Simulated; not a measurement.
## Lattice dynamics of SrLiH3 (Pm-3m)

Aim: the vibrations of SrLiH3 (Pm-3m), their spectra, and whether the structure is stable.

Calculated with an electronic-structure code; DFT PBEsol, scalar-relativistic, plane waves, PAW.

**1. The starting structure**

Symmetry: Pm-3m, No. 221, cubic system. The conventional cell has a = 4.631 Å, b = 4.631 Å, c = 4.631 Å, α = 90.00°, β = 90.00°, γ = 90.00°. Li has 12 H at 3.27 Å nearest. Sr has 6 H at 2.32 Å nearest. H has 2 Sr at 2.32 Å nearest. Farther neighbours are not listed.

**2. Bringing the structure to rest**

The cell and atoms are relaxed, since residual forces and stress would shift the frequencies.

Input file input.yaml:

```yaml
crystal:
  lattice:
    - [4.630791, 0.0, 0.0]
    - [0.0, 4.630791, 0.0]
    - [0.0, 0.0, 4.630791]
  atoms:
    - { symbol: Li, position: [0.0, 0.0, 0.0] }
    - { symbol: Sr, position: [0.5, 0.5, 0.5] }
    - { symbol: H, position: [0.0, 0.5, 0.5] }
    - { symbol: H, position: [0.5, 0.0, 0.5] }
    - { symbol: H, position: [0.5, 0.5, 0.0] }
kpoints:
  mp_grid: { grid: [6, 6, 6] }
hamiltonian:
  xc: pbesol
scf:
  occupations: { method: gaussian, width: 0.02 }
output:
  forces: true
  stress: true
  eigenvalues: true
relax:
  adjacent_minimum: "off"
  f_tol: 0.005
  max_steps: 80
  cell: { stress_tol: 0.05 }
```

Started as:

```console
$ dft run input.yaml --threads 4 --pin off --max-ram 7168MiB --backend cpu --events-out ev --progress --plain --runs-dir out
```

Numbers of over 12 decimals in the logs are rounded to 6 here.

The log of the run:

```text
Engine: dft, x86_64-unknown-linux-gnu
Pseudopotentials: kind: paw
Pseudopotential: Li, paw, valence charge 3, recommended cutoff 420 eV (normal), Li.paw
Pseudopotential: Sr, paw, valence charge 10, recommended cutoff 420 eV (normal), Sr.paw
Pseudopotential: H, paw, valence charge 1, recommended cutoff 420 eV (normal), H.paw
Functional definition: PBEsol
  exchange = pbesol_x
  correlation = pbesol_c
Crystal: 5 atoms, lattice volume = 99.304 Å³
Basis set: ecut = 420 eV, 1935 PW (Γ), exchange–correlation on 64×64×64 points (8 copies of the dense FFT grid, shifted against one another)
Bands: 13, of which v1, the nominal top of the filled ones, is band 8 counted from 1 (7 counted from 0)
Symmetry: 48 space group operations
Space group: Pm-3m (ITA 221), of the structure as read, at distance tolerance 4.6e-5 Å
k-points: 20 of 216
Non-local potential: Li, projectors of the file, l = 0: 3, l = 1: 2, l = 2: 1
Non-local potential: Sr, projectors of the file, l = 0: 3, l = 1: 2, l = 2: 2
Non-local potential: H, projectors of the file, l = 0: 2, l = 1: 1
PAW form: soft (Blöchl's): semilocal exchange-correlation on the pseudo side does not see the compensation charge
PAW frozen core: Sr, regenerated for the run's functional, and the local potential with it (the file was generated under x = pbe(κ = 0.804, μ = 0.219515), c = pbe(β = 0.066725))
PAW one-centre angular grid: Li, 110 points (default); XC on 64 Gauss nodes
PAW one-centre angular grid: Sr, 110 points (default); XC on 64 Gauss nodes
PAW one-centre angular grid: H, 110 points (default); XC on 64 Gauss nodes
Initial density: superposition of atomic densities (neutral atoms: chi_scale 0, normalization atom), corrected by the library's trained network
Initial wavefunctions: pseudopotential atomic-orbital guess
Functional: x = pbesol(κ = 0.804, μ = 0.123457), c = pbesol(β = 0.046)
SCF iter   1: F=—  HF=-3742.321751 eV  |F-HF|=—  |Δ(HF+E_count)|=         —  Δρ=6.22e-3  dr2=3.79e-2  ethr=1.77e-3  ⟨swp⟩=7.8  Hψ=1975  notcnv=0
preconditioner: auto → Resta (q_TF=auto, 2.013 Å⁻¹)  ε∞=3.6  [insulator: Δε(μ)=1.593 eV  Ē_g=5.679 eV  σ=0.020 eV  W_gap=1.00  n_scr=18 (ndim 8)  ℏωp=9.1 eV  f_vac=0.000  D(μ)=0.00/eV (n_scr^D=0)  ε∞_Penn≈3.6]
SCF iter   2: F=—  HF=-3742.313371 eV  |F-HF|=—  |Δ(HF+E_count)|=   8.38e-3  Δρ=2.49e-3  dr2=7.01e-3  ethr=2.37e-4  ⟨swp⟩=2.0  Hψ=483  notcnv=0  defer=4
SCF iter   3: F=—  HF=-3742.311897 eV  |F-HF|=—  |Δ(HF+E_count)|=   1.47e-3  Δρ=2.66e-4  dr2=1.23e-4  ethr=4.38e-5  ⟨swp⟩=2.0  Hψ=377  notcnv=0  defer=20
SCF iter   4: F=—  HF=-3742.311960 eV  |F-HF|=—  |Δ(HF+E_count)|=   6.28e-5  Δρ=7.81e-5  dr2=3.98e-6  ethr=7.69e-7  ⟨swp⟩=2.5  Hψ=358  notcnv=0  defer=20
SCF iter   5: F=—  HF=-3742.311933 eV  |F-HF|=—  |Δ(HF+E_count)|=   2.71e-5  Δρ=1.80e-5  dr2=2.83e-7  ethr=2.49e-8  ⟨swp⟩=2.0  Hψ=369  notcnv=0  defer=20
SCF iter   6: F=-3742.311933 eV  HF=-3742.311933 eV  |F-HF|=6.88e-9  |Δ(HF+E_count)|=   1.43e-7  Δρ=3.86e-6  dr2=2.28e-8  ethr=6.25e-10  ⟨swp⟩=9.7  Hψ=1391  notcnv=0
SCF 1 converged in 6 iterations: F = -3742.311933 eV  dr2 = 2.28e-8
  greatest PAW one-centre occupation: 0.999 electrons in one spin orbital (limit 2), on the Li atom at site 0 (counted from 0), in its partial waves of l = 0
relax step   1: F+E_penalty+E_count = -3742.31193313 eV  Δ(F+E_penalty+E_count) = +0.000e0 eV  max|allowed force component| = 3.395e-29 eV/Å  Δτ_max = 0.0000 Å  P = -0.536 GPa  Ω = 99.304 Å³  (6 SCF iters, dr2 threshold 1.00e-7 eV, accepted)
Crystal: 5 atoms, lattice volume = 97.094 Å³
Basis set: ecut = 420 eV, 1863 PW (Γ), exchange–correlation on 64×64×64 points (8 copies of the dense FFT grid, shifted against one another)
Initial density: handed on by an earlier stage of this run
Initial wavefunctions: those handed on with the density
iter 1 solved again at ethr=1.16e-5 eV; its pass at ethr=3.10e-3 eV (dr2=1.86e-3 eV) is discarded
SCF iter   1: F=—  HF=-3742.317280 eV  |F-HF|=—  |Δ(HF+E_count)|=         —  Δρ=1.12e-3  dr2=1.86e-3  ethr=1.16e-5  ⟨swp⟩=1.9  Hψ=1938  notcnv=0
preconditioner: auto → Resta (q_TF=auto, 2.020 Å⁻¹)  ε∞=3.5  [insulator: Δε(μ)=1.694 eV  Ē_g=5.831 eV  σ=0.020 eV  W_gap=1.00  n_scr=18 (ndim 8)  ℏωp=9.2 eV  f_vac=0.000  D(μ)=0.00/eV (n_scr^D=0)  ε∞_Penn≈3.5]
SCF iter   2: F=—  HF=-3742.316857 eV  |F-HF|=—  |Δ(HF+E_count)|=   4.23e-4  Δρ=4.58e-4  dr2=4.28e-4  ethr=1.16e-5  ⟨swp⟩=1.0  Hψ=260  notcnv=0
SCF iter   3: F=—  HF=-3742.316735 eV  |F-HF|=—  |Δ(HF+E_count)|=   1.22e-4  Δρ=8.40e-5  dr2=1.49e-5  ethr=2.68e-6  ⟨swp⟩=2.0  Hψ=303  notcnv=0
SCF iter   4: F=-3742.316734 eV  HF=-3742.316734 eV  |F-HF|=5.79e-8  |Δ(HF+E_count)|=   1.12e-6  Δρ=1.38e-5  dr2=2.49e-7  ethr=3.12e-9  ⟨swp⟩=5.8  Hψ=1561  notcnv=0
SCF 2 converged in 4 iterations: F = -3742.316734 eV  dr2 = 2.49e-7
relax step   2: F+E_penalty+E_count = -3742.31673379 eV  Δ(F+E_penalty+E_count) = -4.801e-3 eV  max|allowed force component| = 4.171e-30 eV/Å  Δτ_max = 0.0000 Å  P = -0.052 GPa  Ω = 97.094 Å³  energy of the carried Pulay correction = +6.887e-4 eV  (4 SCF iters, dr2 threshold 5.00e-7 eV, accepted)
Crystal: 5 atoms, lattice volume = 96.860 Å³
iter 1 solved again at ethr=1.43e-7 eV; its pass at ethr=3.10e-3 eV (dr2=2.30e-5 eV) is discarded
SCF iter   1: F=—  HF=-3742.316876 eV  |F-HF|=—  |Δ(HF+E_count)|=         —  Δρ=1.18e-4  dr2=2.21e-5  ethr=1.43e-7  ⟨swp⟩=2.1  Hψ=1817  notcnv=0
preconditioner: auto → Resta (q_TF=auto, 2.021 Å⁻¹)  ε∞=3.5  [insulator: Δε(μ)=1.667 eV  Ē_g=5.821 eV  σ=0.020 eV  W_gap=1.00  n_scr=18 (ndim 8)  ℏωp=9.2 eV  f_vac=0.000  D(μ)=0.00/eV (n_scr^D=0)  ε∞_Penn≈3.5]
SCF iter   2: F=—  HF=-3742.316845 eV  |F-HF|=—  |Δ(HF+E_count)|=   3.03e-5  Δρ=4.77e-5  dr2=5.43e-6  ethr=1.38e-7  ⟨swp⟩=1.0  Hψ=260  notcnv=0
SCF iter   3: F=—  HF=-3742.316845 eV  |F-HF|=—  |Δ(HF+E_count)|=   6.39e-7  Δρ=9.62e-6  dr2=2.41e-7  ethr=3.40e-8  ⟨swp⟩=1.9  Hψ=301  notcnv=0
SCF iter   4: F=-3742.316845 eV  HF=-3742.316845 eV  |F-HF|=9.50e-10  |Δ(HF+E_count)|=   3.57e-8  Δρ=1.77e-6  dr2=4.39e-9  ethr=4.31e-11  ⟨swp⟩=4.0  Hψ=1105  notcnv=0
SCF 3 converged in 4 iterations: F = -3742.316845 eV  dr2 = 4.39e-9
relax step   3: F+E_penalty+E_count = -3742.31684479 eV  Δ(F+E_penalty+E_count) = -1.110e-4 eV  max|allowed force component| = 1.629e-30 eV/Å  Δτ_max = 0.0000 Å  P = +0.002 GPa  Ω = 96.860 Å³  energy of the carried Pulay correction = +7.626e-4 eV  (4 SCF iters, dr2 threshold 6.89e-9 eV, accepted)
Initial wavefunctions: pseudopotential atomic-orbital guess (no wavefunctions were taken with the density)
iter 1 solved again at ethr=1.83e-7 eV; its pass at ethr=3.10e-3 eV (dr2=2.94e-5 eV) is discarded
SCF iter   1: F=—  HF=-3742.316113 eV  |F-HF|=—  |Δ(HF+E_count)|=         —  Δρ=4.30e-5  dr2=2.06e-7  ethr=1.83e-7  ⟨swp⟩=4.2  Hψ=2821  notcnv=0
preconditioner: auto → Resta (q_TF=auto, 2.021 Å⁻¹)  ε∞=3.5  [insulator: Δε(μ)=1.664 eV  Ē_g=5.819 eV  σ=0.020 eV  W_gap=1.00  n_scr=18 (ndim 8)  ℏωp=9.2 eV  f_vac=0.000  D(μ)=0.00/eV (n_scr^D=0)  ε∞_Penn≈3.5]
SCF iter   2: F=—  HF=-3742.316090 eV  |F-HF|=—  |Δ(HF+E_count)|=   2.29e-5  Δρ=2.20e-5  dr2=4.77e-8  ethr=1.28e-9  ⟨swp⟩=2.0  Hψ=420  notcnv=0
SCF iter   3: F=—  HF=-3742.316090 eV  |F-HF|=—  |Δ(HF+E_count)|=   4.19e-7  Δρ=1.41e-6  dr2=3.61e-10  ethr=2.98e-10  ⟨swp⟩=2.0  Hψ=320  notcnv=0
SCF iter   4: F=-3742.316090 eV  HF=-3742.316090 eV  |F-HF|=5.91e-12  |Δ(HF+E_count)|=   2.06e-9  Δρ=1.39e-7  dr2=3.10e-11  ethr=1.00e-12  ⟨swp⟩=6.8  Hψ=1172  notcnv=0
SCF 4 converged in 4 iterations: F = -3742.316090 eV  dr2 = 3.10e-11
relax step   4: F+E_penalty+E_count = -3742.31609009 eV  Δ(F+E_penalty+E_count) = +7.547e-4 eV  max|allowed force component| = 5.055e-30 eV/Å  Δτ_max = 0.0000 Å  P = -0.005 GPa  Ω = 96.860 Å³  stress off target by 4.98e-3 GPa  SCF on the basis re-selected at this cell (its energy is not comparable with the rows above)  (4 SCF iters)
basis re-selected at this cell: Δ(F+E_penalty+E_count) = +7.547e-4 eV, ΔP = -0.007 GPa vs the last step (what re-selecting the basis moved, of the pressure what is left beyond the Pulay correction that the steps carried, after the strain that the cell walked since its last selection, with what the two solves' SCF thresholds leave and, on support functions, any second-order correction that the steps lacked; it is no m [...]
SCF converged after 4 iterations
Free energy (F): -3742.316090 eV
Harris-Foulkes:  -3742.316090 eV  (|F-HF|=5.91e-12)
Internal energy: -3742.316090 eV  (E = F + TS)
E sigma→0 (E₀):  -3742.316090 eV
Fermi energy:    1.560866 eV
--- Per-component energies (eV) ---
  E_band       = -243.608422
  E_kinetic    = 305.123328
  E_local      = -1029.271253  (includes V_loc(G=0)·N_el)
  E_nonlocal   = 174.396526
  E_hartree    = 284.475589
  E_xc         = -207.231200
  E_vxc        = -207.706146  (∫ρ·V_xc dr)
  E_paw        = -2665.373116  (= ΣΔE_a)
  E_vpaw       = -55.098700  (= ΣTr[D̂ρ^β])
  E_aug_tail   = -0.003344  (compensation charges beyond the density's cutoff)
  E_ewald      = -604.566967
  E_core_change = 0.134347  (= ΣΔE_core)
  E_smearing   = -0.000000  (= −TS)
  E_closure    = 0.000000  (closes the sum)
  Σ components = -3742.316090   (vs F -3742.316090, Δ=0.00e0)
--- Forces (eV/Å), atoms counted from 1 ---
  atom   1  Li     0.00000000     0.00000000    -0.00000000
  atom   2  Sr     0.00000000    -0.00000000     0.00000000
  atom   3  H      0.00000000     0.00000000    -0.00000000
  atom   4  H      0.00000000    -0.00000000    -0.00000000
  atom   5  H     -0.00000000    -0.00000000     0.00000000
  max |Σ_I F_I| component: 6.28e-30 eV/Å
--- Stress (GPa, compression-positive) ---
       -0.004984      -0.000000       0.000000
       -0.000000      -0.004984      -0.000000
        0.000000      -0.000000      -0.004984
  P = ⅓ Tr σ = -0.0050 GPa (-0.050 kbar)
--- Band table (eV; the first three rows and the last of 20) ---
  k-point 0: bands = [... 4 lower, -14.1345, -2.5208, -0.2760, -0.2760, 5.8719, 5.8719, 5.8719, 6.0188, ... 1 higher]
  k-point 1: bands = [... 4 lower, -14.1330, -2.3349, -0.2409, -0.2081, 4.9764, 5.6973, 5.6973, 6.7627, ... 1 higher]
  k-point 2: bands = [... 4 lower, -14.1302, -1.9098, -0.1685, -0.1486, 4.5404, 5.3997, 5.3997, 6.9868, ... 1 higher]
  k-point 19: bands = [... 4 lower, -14.2440, 0.7289, 0.7289, 0.7289, 2.9947, 2.9947, 2.9947, 5.1763, ... 1 higher]
--- Relaxed structure (3 steps of the walk, 3 accepted, 1 SCFs on fresh bases) ---
  F+E_penalty+E_count = -3742.31609009 eV   max|allowed force component| = 5.055e-30 eV/Å   (the final SCF, on the basis selected at the relaxed cell)
  cell:  # Å, volume = 96.8600 Å³
    - [4.592489, 0, 0]
    - [0, 4.592489, 0]
    - [0, 0, 4.592489]
  atoms:
    - { symbol: Li, position: [0, 0, 0] }
    - { symbol: Sr, position: [0.5, 0.5, 0.5] }
    - { symbol: H, position: [0, 0.5, 0.5] }
    - { symbol: H, position: [0.5, 0, 0.5] }
    - { symbol: H, position: [0.5, 0.5, 0] }
```

It took 3.5 s on 4 threads of AMD EPYC 9R45, shared host; peak memory 0.42 GiB.

Relaxation path:

```tsv
step	energy less that of the first step (eV)	largest force component (eV/Å)	pressure (GPa)	volume (Å³)
1	0.0000	0.0000	-0.54	99.30
2	-0.0048	0.0000	-0.05	97.09
3	-0.0049	0.0000	0.00	96.86
4*	-0.0042	0.0000	0.00	96.86
```

Relaxation steps marked * repeat the geometry before them on a plane-wave basis chosen anew for their cell, so energy and pressure can jump there.

The run keeps the 48 symmetry operations that it works with, so distortions that break them were not tested.

```tsv
conventional cell, symmetrised	before	after	change
a (Å)	4.631	4.592	-0.8 %
b (Å)	4.631	4.592	-0.8 %
c (Å)	4.631	4.592	-0.8 %
volume (Å³/atom)	19.86	19.37	-2.5 %
```

Final coordinates:

```cif
data_structure
_symmetry_space_group_name_H-M 'P 1'
_symmetry_Int_Tables_number 1
_cell_length_a 4.5925
_cell_length_b 4.5925
_cell_length_c 4.5925
_cell_angle_alpha 90.000
_cell_angle_beta 90.000
_cell_angle_gamma 90.000
_cell_volume 96.86
loop_
_atom_site_label
_atom_site_type_symbol
_atom_site_fract_x
_atom_site_fract_y
_atom_site_fract_z
_atom_site_occupancy
Li1 Li 0.00000 0.00000 0.00000 1
Sr2 Sr 0.50000 0.50000 0.50000 1
H3 H 0.00000 0.50000 0.50000 1
H4 H 0.50000 0.00000 0.50000 1
H5 H 0.50000 0.50000 0.00000 1
```

Numbers from this step:

- pressure: -0.004984 GPa
- gap on the k-mesh: 1.664 eV
- volume per atom: 19.37 Å³
- direct gap on mesh: 2.118 eV

In this step the volume went from 19.86 to 19.37 Å³/atom.

**3. Relaxing to small forces for the phonons**

Phonons need a cell at rest on their own settings, so the relaxation is repeated with tight tolerances on forces and stress on the k mesh and occupations of the first response run.

Input file input.yaml:

```yaml
crystal:
  lattice:
    - [4.592489, 0.0, 0.0]
    - [0.0, 4.592489, 0.0]
    - [0.0, 0.0, 4.592489]
  atoms:
    - { symbol: Li, position: [0.0, 0.0, 0.0] }
    - { symbol: Sr, position: [0.5, 0.5, 0.5] }
    - { symbol: H, position: [0.0, 0.5, 0.5] }
    - { symbol: H, position: [0.5, 0.0, 0.5] }
    - { symbol: H, position: [0.5, 0.5, 0.0] }
kpoints:
  mp_grid: { grid: [6, 6, 6] }
hamiltonian:
  xc: pbesol
scf:
  occupations: { method: fixed }
output:
  forces: true
  stress: true
  eigenvalues: true
  write_density: true
  write_potential: true
  elf: true
  volumetric_format: npy
relax:
  adjacent_minimum: "off"
  f_tol: 0.001
  max_steps: 60
  cell: { stress_tol: 0.01 }
```

The log of the run:

```text
[...]
Crystal: 5 atoms, lattice volume = 96.860 Å³
Basis set: ecut = 420 eV, 1863 PW (Γ), exchange–correlation on 64×64×64 points (8 copies of the dense FFT grid, shifted against one another)
Bands: 13, of which v1, the nominal top of the filled ones, is band 8 counted from 1 (7 counted from 0)
Symmetry: 48 space group operations
[...]
k-points: 20 of 216
[...]
--- Relaxed structure (1 steps of the walk, 1 accepted, 1 SCFs on fresh bases) ---
[...]
cell:  # Å, volume = 96.8600 Å³
    - [4.592489, 0.0, 0.0]
    - [0.0, 4.592489, 0.0]
    - [0.0, 0.0, 4.592489]
  atoms:
    - { symbol: Li, position: [0.0, 0.0, 0.0] }
    - { symbol: Sr, position: [0.500000, 0.500000, 0.500000] }
    - { symbol: H, position: [0.0, 0.500000, 0.500000] }
    - { symbol: H, position: [0.500000, 0.0, 0.500000] }
    - { symbol: H, position: [0.500000, 0.500000, 0.0] }
[key lines of the parts left out:]
SCF converged after 6 iterations
Free energy (F): -3742.316090 eV
Fermi energy:    0.728934 eV
P = ⅓ Tr σ = -0.0050 GPa (-0.050 kbar)
```

Run time: 1.9 s. Hardware: 4 threads; peak memory 0.42 GiB; 2.2 s of CPU time.

Little changed from the start: no atom moved by 0.005 Å and no cell edge by 0.1 %.

Numbers from this step:

```
pressure : -0.004985 GPa
```

Electrostatic potential energy in the ac plane at fractional y = 0.500, with atoms of Sr and H within 0.2 Å of it. With pseudopotentials it is smooth inside the atoms' cores, unlike the true potential.

Values in eV, 14 rows by 14 columns, each cell a mean:
```
  5   5   6   6   6   4 -11 -22  -3   5   6   6   6   5
  6   6   5   5   5   4   2   0   3   4   5   5   6   6
  6   6   5   4   3   2   1   1   1   3   4   5   5   6
  6   6   5   3   0  -3  -7  -9  -6  -2   1   4   5   6
  4   5   4   1  -4 -15 -35 -42 -27 -10  -2   3   4   5
 -9   0   3  -1 -11 -44 -86 -94 -73 -27  -6   1   3  -3
-40 -10   2  -2 -16 -69 -97 -97 -94 -42  -9   1   0 -22
-24  -4   2  -1 -14 -58 -94 -97 -86 -35  -7   1   2 -11
  3   4   4   0  -7 -25 -58 -69 -44 -15  -3   2   4   4
  6   5   5   2  -1  -7 -14 -16 -11  -4   0   3   5   6
  6   6   5   4   2   0  -1  -2  -1   1   3   4   5   6
  6   6   5   5   5   4   2   2   3   4   5   5   5   6
  5   5   6   6   5   4  -4 -10   0   5   6   6   6   5
  5   5   6   6   6   3 -24 -40  -9   4   6   6   6   5
```
Columns run along a (4.6 Å; values clipped at the 3rd and 97th percentile), rows up along c (4.6 Å). Atoms in or near the plane, at fractional coordinates: Sr at (0.50, 0.50), H at (0.00, 0.50), H at (0.50, 0.00).

ELF in the ac plane at fractional y = 0.500, with atoms of Sr and H within 0.2 Å of it. It is the smooth field of the valence electrons, not physical close to the nuclei.

Ten even steps from '0' (0.39 × 1e-1) to '9' (9.98 × 1e-1), each cell a mean:
```
00159999998300
10025788874100
42000122210013
97200245310048
99403788851179
99615865783289
99626830585289
99616853684289
99504888872179
98301466530059
64100012100025
10013566642001
00048999997200
00169999999410
```
Columns run along a (4.6 Å), rows up along c (4.6 Å). Atoms in or near the plane, at fractional coordinates: Sr at (0.50, 0.50), H at (0.00, 0.50), H at (0.50, 0.00).

Valence density in the ac plane at fractional y = 0.500, with atoms of Sr and H within 0.2 Å of it. It is the smooth field of the valence electrons, not physical close to the nuclei.

Ten even steps from '0' (0.0 e/Å³) to '9' (2.6 e/Å³), each cell a mean:
```
00000123100000
00000011000000
00000000000000
00000012100000
00000256420000
21002699941001
42113886962013
31002798951012
10001478620001
00000123200000
00000001000000
00000001000000
00000012100000
00000134200000
```
Columns run along a (4.6 Å), rows up along c (4.6 Å). Atoms in or near the plane, at fractional coordinates: Sr at (0.50, 0.50), H at (0.00, 0.50), H at (0.50, 0.00).

The forces vanish by symmetry and the pressure is -0.005 GPa, within the tolerances set. The cell now holds 19.37 Å³/atom.

[end of part 1 of 3]

[Logs are printed without paths, hosts, clocks, repeated set-up lines and the standing remarks that a program may print on its own settings, such as how far it seeks lower states.]

[Hosts, paths, dates, database ids (printed as entryN), source tags and the programs' standing remarks are cut or masked in the printed files.]
